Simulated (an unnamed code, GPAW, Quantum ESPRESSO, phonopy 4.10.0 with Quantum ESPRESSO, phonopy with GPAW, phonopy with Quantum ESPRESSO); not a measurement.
# KSb3 (Pm-3m): zone-centre modes from displaced atoms

Aim: the zone-centre modes of KSb3 (Pm-3m) from the forces on displaced atoms, in more than one program.

Calculated with Quantum ESPRESSO 7.5; DFT PBEsol, scalar-relativistic, plane waves, PseudoDojo norm-conserving pseudopotentials (first level).

The structure was built from a prototype and need not be the compound's stable phase.

**1. Set-up**

The structure is cubic, space group Pm-3m (No. 221). Conventional cell: a = 5.310 Å, b = 5.310 Å, c = 5.310 Å, α = 90.00°, β = 90.00°, γ = 90.00°. Nearest to K lie 12 Sb at 3.76 Å. Nearest to Sb lie 8 Sb at 3.76 Å and 4 K at 3.76 Å. Farther neighbours are not listed.

**2. A probe with smearing**

A cheap run with smearing and empty bands tells whether the crystal has a gap, which sets the smearing width and the k meshes later on.

This step: DFT PBEsol, scalar-relativistic, plane waves, PAW; PAW set soft_1 (unnamed code).

The input, input.yaml:

```yaml
crystal:
  lattice:
    - [5.31045758, 0.0, 0.0]
    - [0.0, 5.31045758, 0.0]
    - [0.0, 0.0, 5.31045758]
  atoms:
    - { symbol: K, position: [0.0, 0.0, 0.0] }
    - { symbol: Sb, position: [0.0, 0.5, 0.5] }
    - { symbol: Sb, position: [0.5, 0.0, 0.5] }
    - { symbol: Sb, position: [0.5, 0.5, 0.0] }
kpoints:
  mp_grid: { grid: [4, 4, 4] }
hamiltonian:
  xc: pbesol
  pseudopotentials: { kind: paw, paw: { folder: soft_1 }, xc_functional: pbe }
scf:
  occupations: { method: gaussian, width: 0.1 }
output:
  forces: true
  stress: true
  eigenvalues: true
```

The run is started by

```sh
$ dft run input.yaml --threads 4 --pin off --max-ram 9216MiB --backend cpu --events-out ev --progress --plain --runs-dir out
```

Numbers of over 12 decimals in the logs are rounded to 6 here.

What it wrote:

```text
Engine: dft, aarch64-unknown-linux-gnu
Pseudopotentials: kind: paw
Pseudopotential: K, paw, valence charge 9, recommended cutoff 420 eV (normal), soft_1/K.paw
Pseudopotential: Sb, paw, valence charge 15, recommended cutoff 420 eV (normal), soft_1/Sb.paw
Functional definition: PBEsol
  exchange = pbesol_x
  correlation = pbesol_c
Crystal: 4 atoms, lattice volume = 149.760 Å³
Basis set: ecut = 420 eV, 2945 PW (Γ), exchange–correlation on 72×72×72 points (8 copies of the dense FFT grid, shifted against one another)
Bands: 33, of which v1, the nominal top of the filled ones, is band 27 counted from 1 (26 counted from 0)
Symmetry: 48 space group operations
Space group: Pm-3m (ITA 221), of the structure as read, at distance tolerance 5.3e-5 Å
k-points: 10 of 64
Non-local potential: K, projectors of the file, l = 0: 3, l = 1: 2, l = 2: 2
Non-local potential: Sb, projectors of the file, l = 0: 2, l = 1: 2, l = 2: 2, l = 3: 1
[...]
Σ components = -20739.529397   (vs F -20739.529397, Δ=0.00e0)
--- Forces (eV/Å), atoms counted from 1 ---
  atom   1  K     -0.00000000     0.00000000    -0.00000000
  atom   2  Sb     0.00000000    -0.00000000    -0.00000000
  atom   3  Sb     0.00000000    -0.00000000    -0.00000000
  atom   4  Sb     0.00000000     0.00000000     0.00000000
  max |Σ_I F_I| component: 4.58e-29 eV/Å
--- Stress (GPa, compression-positive) ---
       -6.929726      -0.000000       0.000000
       -0.000000      -6.929726      -0.000000
        0.000000      -0.000000      -6.929726
  P = ⅓ Tr σ = -6.9297 GPa (-69.297 kbar)
--- Band table (eV; the first three rows and the last of 10) ---
  k-point 0: bands = [... 23 lower, 3.6446, 3.6446, 6.6140, 6.6140, 6.6140, 8.3484, 8.3484, 8.3484, ... 2 higher]
  k-point 1: bands = [... 23 lower, 3.8635, 4.1372, 5.9609, 6.1272, 6.1272, 7.1418, 7.9425, 7.9425, ... 2 higher]
  k-point 2: bands = [... 23 lower, 4.1997, 5.0426, 5.4983, 5.5313, 5.5313, 5.8166, 7.7292, 7.7292, ... 2 higher]
  k-point 9: bands = [... 23 lower, 3.4967, 3.4967, 3.4967, 8.5977, 8.5977, 8.6249, 8.6249, 8.6249, ... 2 higher]
[key lines of the parts left out:]
SCF converged after 8 iterations
Free energy (F): -20739.529397 eV
Fermi energy:    5.959909 eV
```

Wall time 0.86 s (4 threads of Arm Neoverse V2, shared host); peak memory 0.41 GiB.

Worked out from the results:

```
pressure          : -6.930 GPa
volume per atom   : 37.44 Å³
gap on the k-mesh : 0 eV
```

No gap opens on this mesh, so smearing is kept; the start stands at -6.9 GPa.

**3. Relaxing the cell, Quantum ESPRESSO PBEsol**

A level has its own equilibrium cell, which is sought here; levels that aren't relaxed below take the first one's cell. Plane waves with PseudoDojo NC potentials: the basis doesn't move with the atoms and converges with the cutoff.

This step: DFT PBEsol, scalar-relativistic, plane waves, PseudoDojo norm-conserving pseudopotentials (Quantum ESPRESSO 7.5).

The input, relax.py:

```python
import os
import numpy as np
from ase.io import read, write
from ase.calculators.espresso import Espresso, EspressoProfile
from ase.constraints import FixSymmetry
from ase.optimize import BFGS
from ase.filters import FrechetCellFilter

def calculator(label):
    return Espresso(profile=EspressoProfile(command='mpirun -n 4 pw.x -nk 4', pseudo_dir=os.path.abspath('pseudo')), directory=label,
                    pseudopotentials={'K': 'K.upf', 'Sb': 'Sb.upf'}, kpts=(8, 8, 8),
                    input_data=dict(ecutwfc=84.0, ecutrho=336.0, occupations='smearing', smearing='fd', degauss=0.00735, conv_thr=1e-10,
                                    mixing_beta=0.7, electron_maxstep=200, tprnfor=True, tstress=True, disk_io='none'))

atoms = read('POSCAR')
atoms.set_constraint(FixSymmetry(atoms, symprec=1e-3))
atoms.calc = calculator('relax')
opt = BFGS(FrechetCellFilter(atoms), trajectory='relax.traj')
if not opt.run(fmax=0.002, steps=80):
    raise RuntimeError('relaxation not converged')
print('cell', atoms.cell.cellpar().round(4), 'volume per atom', round(atoms.get_volume() / len(atoms), 4))
```

The input, POSCAR:

```
K  Sb
 1.0000000000000000
     5.3104575799999996    0.0000000000000000    0.0000000000000000
     0.0000000000000000    5.3104575799999996    0.0000000000000000
     0.0000000000000000    0.0000000000000000    5.3104575799999996
 K   Sb 
   1   3
Direct
  0.0000000000000000  0.0000000000000000  0.0000000000000000
  0.0000000000000000  0.5000000000000000  0.5000000000000000
  0.5000000000000000  0.0000000000000000  0.5000000000000000
  0.5000000000000000  0.5000000000000000  0.0000000000000000
```

The run is started by

```sh
$ python relax.py
```

What it wrote:

```text
[clock times left out]
Step          Energy          fmax
BFGS:    0    -8226.375125        1.647633
BFGS:    1    -8226.489284        1.589351
BFGS:    2    -8227.260264        0.934275
BFGS:    3    -8227.538899        0.067381
BFGS:    4    -8227.540081        0.012865
BFGS:    5    -8227.540108        0.000151
cell [ 4.7904  4.7904  4.7904 90.     90.     90.    ] volume per atom 27.4828
```

Relaxation path:

```
step  energy less that of the first step (eV)  volume (Å³)
   1                                   0.0000       149.76
   2                                  -0.1142       147.14
   3                                  -0.8851       126.64
   4                                  -1.1638       109.00
   5                                  -1.1650       110.11
   6                                  -1.1650       109.93
```

```
conventional cell, symmetrised  before  after   change
                         a (Å)   5.310  4.790   -9.8 %
                         b (Å)   5.310  4.790   -9.8 %
                         c (Å)   5.310  4.790   -9.8 %
              volume (Å³/atom)   37.44  27.48  -26.6 %
```

The relaxed structure:

```xyz
4
Lattice="4.7904 0.0000 0.0000 0.0000 4.7904 0.0000 0.0000 0.0000 4.7904" Properties=species:S:1:pos:R:3 pbc="T T T"
K     0.0000    0.0000    0.0000
Sb    0.0000    2.3952    2.3952
Sb    2.3952    0.0000    2.3952
Sb    2.3952    2.3952    0.0000
```

Numbers from this step:

| Item | Value |
| --- | --- |
| volume per atom | 27.48 Å³ |

The cutoff is raised for this step, since the stress converges more slowly than the forces and a low one would shrink the cell.

**4. Displaced cells, Quantum ESPRESSO PBEsol (own cell)**

At the zone centre all cells move alike, so single atoms of the unit cell are moved, by 0.03 Å along the few directions that symmetry leaves unlike.

The input, forces.py:

```python
import os
import numpy as np
from ase.io import read, write
from ase.calculators.espresso import Espresso, EspressoProfile
from glob import glob

def calculator(label):
    return Espresso(profile=EspressoProfile(command='mpirun -n 4 pw.x -nk 4', pseudo_dir=os.path.abspath('pseudo')), directory=label,
                    pseudopotentials={'K': 'K.upf', 'Sb': 'Sb.upf'}, kpts=(8, 8, 8),
                    input_data=dict(ecutwfc=72.0, ecutrho=288.0, occupations='smearing', smearing='fd', degauss=0.00735, conv_thr=1e-10,
                                    mixing_beta=0.7, electron_maxstep=200, tprnfor=True, tstress=False, disk_io='none'))

forces = []
for name in sorted(glob('POSCAR-*')):
    atoms = read(name, format='vasp')
    atoms.calc = calculator(name.replace('POSCAR', 'disp'))
    forces.append(atoms.get_forces())
    print(name, 'energy', round(atoms.get_potential_energy(), 6), 'eV  largest force', round(float(abs(forces[-1]).max()), 5), 'eV/A', flush=True)
np.save('forces.npy', np.array(forces))
```

The input, POSCAR:

```
K  Sb
 1.0000000000000000
     4.7904187999999985    0.0000000000000000    0.0000000000000000
     0.0000000000000000    4.7904187999999985    0.0000000000000000
     0.0000000000000000    0.0000000000000000    4.7904187999999985
 K   Sb 
   1   3
Direct
  0.0000000000000000  0.0000000000000000  0.0000000000000000
  0.0000000000000000  0.5000000000000000  0.5000000000000000
  0.5000000000000000  0.0000000000000000  0.5000000000000000
  0.5000000000000000  0.5000000000000000  0.0000000000000000
```

The input, displace.py:

```python
import phonopy
from phonopy.interface.calculator import read_crystal_structure, write_supercells_with_displacements

cell, info = read_crystal_structure('POSCAR', interface_mode='vasp')
ph = phonopy.Phonopy(cell, supercell_matrix=[1, 1, 1], primitive_matrix='P')
ph.generate_displacements(distance=0.03)
write_supercells_with_displacements('vasp', ph.supercell, ph.supercells_with_displacements)
ph.save('phonopy_disp.yaml')
print(len(ph.supercells_with_displacements), 'displaced supercells of', len(ph.supercell), 'atoms')
```

The run is started by

```sh
$ python displace.py
$ python forces.py
```

What it wrote:

```text
POSCAR-001 energy -8227.486449 eV  largest force 0.12159 eV/A
POSCAR-002 energy -8227.487664 eV  largest force 0.0505 eV/A
```

The largest force components lie between 0.051 and 0.12 eV/Å.

**5. From forces to phonons, Quantum ESPRESSO PBEsol (own cell)**

Forces over shifts give the constants, symmetry fills in the rest, and the drift of the forces is removed so that the acoustic modes vanish at Γ.

The input, phonons.py:

```python
import numpy as np
import phonopy

ph = phonopy.load('phonopy_disp.yaml', produce_fc=False, is_nac=False)
f = np.load('forces.npy')
ph.forces = f - f.mean(axis=1, keepdims=True)
ph.produce_force_constants()
ph.symmetrize_force_constants()
ph.run_qpoints([[0, 0, 0]])
print('THz', np.round(ph.qpoints.frequencies[0], 3))
ph.set_irreps([0, 0, 0], degeneracy_tolerance=0.05)
ph.show_irreps()
```

The run is started by

```sh
$ python phonons.py
```

What it wrote:

```text
THz [-0.    -0.     0.     0.959  0.959  0.959  2.2    2.2    2.2    5.459
  5.459  5.459]

-------------------------------
  Irreducible representations
-------------------------------
q-point: [0. 0. 0.]
Point group: m-3m
Point group at q-point: m-3m

Original rotation matrices:

     1         2         3         4         5         6
 --------  --------  --------  --------  --------  --------
  1  0  0  -1  0  0   0 -1  0   0  1  0  -1  0  0   1  0  0
  0  1  0   0 -1  0   1  0  0  -1  0  0   0 -1  0   0  1  0
  0  0  1   0  0 -1   0  0  1   0  0 -1   0  0  1   0  0 -1

     7         8         9        10        11        12
 --------  --------  --------  --------  --------  --------
  0  1  0   0 -1  0   1  0  0  -1  0  0   0 -1  0   0  1  0
 -1  0  0   1  0  0   0 -1  0   0  1  0  -1  0  0   1  0  0
  0  0  1   0  0 -1   0  0 -1   0  0  1   0  0 -1   0  0  1

    13        14        15        16        17        18
 --------  --------  --------  --------  --------  --------
 -1  0  0   1  0  0   0  1  0   0 -1  0   0  0  1   0  0 -1
  0  1  0   0 -1  0   1  0  0  -1  0  0   1  0  0  -1  0  0
  0  0 -1   0  0  1   0  0 -1   0  0  1   0  1  0   0 -1  0

    19        20        21        22        23        24
 --------  --------  --------  --------  --------  --------
  0  0  1   0  0 -1   0  0  1   0  0 -1   0  0  1   0  0 -1
  0 -1  0   0  1  0  -1  0  0   1  0  0   0  1  0   0 -1  0
  1  0  0  -1  0  0   0 -1  0   0  1  0  -1  0  0   1  0  0

    25        26        27        28        29        30
 --------  --------  --------  --------  --------  --------
  0  0 -1   0  0  1   0  0 -1   0  0  1   0  0 -1   0  0  1
  1  0  0  -1  0  0   0 -1  0   0  1  0  -1  0  0   1  0  0
  0 -1  0   0  1  0  -1  0  0   1  0  0   0  1  0   0 -1  0

    31        32        33        34        35        36
 --------  --------  --------  --------  --------  --------
  0  0 -1   0  0  1   0  1  0   0 -1  0   1  0  0  -1  0  0
[...]
37        38        39        40        41        42
 --------  --------  --------  --------  --------  --------
[...]
43        44        45        46        47        48
 --------  --------  --------  --------  --------  --------
[...]
Transformation matrix:

 1.000  0.000  0.000
 0.000  1.000  0.000
 0.000  0.000  1.000

Rotation matrices after transformation matrix:

     E         i        C4        S4       C4^2       sgh
 --------  --------  --------  --------  --------  --------
[...]
C4        S4       C4^2       sgh       C2        sgd
 --------  --------  --------  --------  --------  --------
[...]
C4^2       sgh       C2        sgd       C3        S6
 --------  --------  --------  --------  --------  --------
[...]
C2        sgd       C3        S6        C4        S4
 --------  --------  --------  --------  --------  --------
[...]
C3        S6        C2        sgd       C3        S6
 --------  --------  --------  --------  --------  --------
[...]
C4        S4        C3        S6        C4        S4
 --------  --------  --------  --------  --------  --------
[...]
0  1  0   0 -1  0   0  0  1   0  0 -1   0  0  1   0  0 -1
  1  0  0  -1  0  0   1  0  0  -1  0  0   0 -1  0   0  1  0

    C3        S6        C2        sgd       C3        S6
 --------  --------  --------  --------  --------  --------
  0 -1  0   0  1  0  -1  0  0   1  0  0   0 -1  0   0  1  0
  0  0  1   0  0 -1   0  0  1   0  0 -1   0  0 -1   0  0  1
 -1  0  0   1  0  0   0  1  0   0 -1  0   1  0  0  -1  0  0

    C2        sgd       C3        S6        C4        S4
 --------  --------  --------  --------  --------  --------
 -1  0  0   1  0  0   0  1  0   0 -1  0   1  0  0  -1  0  0
  0  0 -1   0  0  1   0  0 -1   0  0  1   0  0 -1   0  0  1
  0 -1  0   0  1  0  -1  0  0   1  0  0   0  1  0   0 -1  0

Character table:

  1 (  -0.000): T1u
    ( 3,   0.0) ( 3, 180.0) ( 1,   0.0) ( 1, 180.0) ( 1, 180.0) ( 1,   0.0)
    ( 1,   0.0) ( 1, 180.0) ( 1, 180.0) ( 1,   0.0) ( 1, 180.0) ( 1,   0.0)
    ( 1, 180.0) ( 1,   0.0) ( 1, 180.0) ( 1,   0.0) ( 0,   0.0) ( 0,   0.0)
    ( 1, 180.0) ( 1,   0.0) ( 0,   0.0) ( 0,   0.0) ( 1,   0.0) ( 1, 180.0)
    ( 0,   0.0) ( 0,   0.0) ( 1, 180.0) ( 1,   0.0) ( 0,   0.0) ( 0,   0.0)
    ( 1,   0.0) ( 1, 180.0) ( 0,   0.0) ( 0,   0.0) ( 1,   0.0) ( 1, 180.0)
    ( 0,   0.0) ( 0,   0.0) ( 1, 180.0) ( 1,   0.0) ( 0,   0.0) ( 0,   0.0)
    ( 1, 180.0) ( 1,   0.0) ( 0,   0.0) ( 0,   0.0) ( 1,   0.0) ( 1, 180.0)

  4 (   0.959): T1u
    ( 3,   0.0) ( 3, 180.0) ( 1,   0.0) ( 1, 180.0) ( 1, 180.0) ( 1,   0.0)
    ( 1,   0.0) ( 1, 180.0) ( 1, 180.0) ( 1,   0.0) ( 1, 180.0) ( 1,   0.0)
    ( 1, 180.0) ( 1,   0.0) ( 1, 180.0) ( 1,   0.0) ( 0,   0.0) ( 0,   0.0)
    ( 1, 180.0) ( 1,   0.0) ( 0,   0.0) ( 0,   0.0) ( 1,   0.0) ( 1, 180.0)
    ( 0,   0.0) ( 0,   0.0) ( 1, 180.0) ( 1,   0.0) ( 0,   0.0) ( 0,   0.0)
    ( 1,   0.0) ( 1, 180.0) ( 0,   0.0) ( 0,   0.0) ( 1,   0.0) ( 1, 180.0)
    ( 0,   0.0) ( 0,   0.0) ( 1, 180.0) ( 1,   0.0) ( 0,   0.0) ( 0,   0.0)
    ( 1, 180.0) ( 1,   0.0) ( 0,   0.0) ( 0,   0.0) ( 1,   0.0) ( 1, 180.0)

  7 (   2.200): T2u
[...]
10 (   5.459): T1u
    ( 3,   0.0) ( 3, 180.0) ( 1,   0.0) ( 1, 180.0) ( 1, 180.0) ( 1,   0.0)
    ( 1,   0.0) ( 1, 180.0) ( 1, 180.0) ( 1,   0.0) ( 1, 180.0) ( 1,   0.0)
    ( 1, 180.0) ( 1,   0.0) ( 1, 180.0) ( 1,   0.0) ( 0,   0.0) ( 0,   0.0)
    ( 1, 180.0) ( 1,   0.0) ( 0,   0.0) ( 0,   0.0) ( 1,   0.0) ( 1, 180.0)
    ( 0,   0.0) ( 0,   0.0) ( 1, 180.0) ( 1,   0.0) ( 0,   0.0) ( 0,   0.0)
    ( 1,   0.0) ( 1, 180.0) ( 0,   0.0) ( 0,   0.0) ( 1,   0.0) ( 1, 180.0)
    ( 0,   0.0) ( 0,   0.0) ( 1, 180.0) ( 1,   0.0) ( 0,   0.0) ( 0,   0.0)
    ( 1, 180.0) ( 1,   0.0) ( 0,   0.0) ( 0,   0.0) ( 1,   0.0) ( 1, 180.0)
```

Worked out from the results:

```
highest optical zone-centre mode (no LO-TO term) : 182.1 cm⁻¹
lowest optical zone-centre mode                  : 31.97 cm⁻¹
```

No LO-TO term; unit eigenvectors of the mass-weighted matrix. The modes at Γ (shares of kinetic energy by element, %):

```
mode  frequency (cm⁻¹)  symmetry  K %  Sb %
   1               0.0       T1u   10    90
   2               0.0       T1u   10    90
   3               0.0       T1u   10    90
   4              32.0       T1u    5    95
   5              32.0       T1u    5    95
   6              32.0       T1u    5    95
   7              73.4       T2u    0   100
   8              73.4       T2u    0   100
   9              73.4       T2u    0   100
  10             182.1       T1u   85    15
  11             182.1       T1u   85    15
  12             182.1       T1u   85    15
```

Displacements in mode 6 (32.0 cm⁻¹), the largest set to 1:
```
K1   0.08 -0.49 -0.05
Sb2 -0.16 -0.42 -0.04
Sb3  0.07  1.00 -0.04
Sb4  0.07 -0.42  0.09
```

Displacements in mode 7 (73.4 cm⁻¹), the largest set to 1:
```
K1   0.00  0.00  0.00
Sb2  0.00  0.75 -1.00
Sb3 -0.09  0.00  1.00
Sb4  0.09 -0.75  0.00
```

The lowest optical mode at Γ lies at 32 cm⁻¹.

**6. Displaced cells, GPAW LDA**

Plane waves don't move with the atoms and converge with the cutoff; the PAW setups add fixed atomic parts.

This step: DFT LDA, scalar-relativistic, plane waves, GPAW PAW setups (GPAW 26.7.0).

The input, forces.py:

```python
import os
import numpy as np
from ase.io import read, write
from gpaw import GPAW, PW, FermiDirac
from glob import glob
from ase.parallel import parprint, world

def calculator(label):
    return GPAW(mode=PW(500), xc='LDA', kpts={'size': (10, 10, 10), 'gamma': True}, occupations=FermiDirac(0.1),
                convergence={'forces': 1e-4, 'density': 1e-7}, maxiter=200, txt=label + '.txt')

forces = []
for name in sorted(glob('POSCAR-*')):
    atoms = read(name, format='vasp')
    atoms.calc = calculator(name.replace('POSCAR', 'disp'))
    forces.append(atoms.get_forces())
    parprint(name, 'energy', round(atoms.get_potential_energy(), 6), 'eV  largest force', round(float(abs(forces[-1]).max()), 5), 'eV/A', flush=True)
if world.rank == 0:
    np.save('forces.npy', np.array(forces))
```

POSCAR is that of step 4.

displace.py is that of step 4.

The run is started by

```sh
$ python displace.py
$ mpirun -n 4 gpaw python forces.py
```

What it wrote:

```text
POSCAR-001 energy -17.026176 eV  largest force 0.11361 eV/A
POSCAR-002 energy -17.027464 eV  largest force 0.04239 eV/A
```

Numbers from this step:

```yaml
net_force_left_over_by_displaced_cell: 3.00e-5, 4.00e-5 eV/Å
```

The largest force components lie between 0.042 and 0.11 eV/Å.

(Continued in part 2 of 2.)

[Host names and launcher messages were left out of these logs when they were recorded.]

[Logs are printed without paths, hosts, clocks, repeated set-up lines and the standing remarks that a program may print on its own settings, such as how far it seeks lower states.]

[Hosts, paths, dates, database ids (printed as entryN), source tags and the programs' standing remarks are cut or masked in the printed files.]
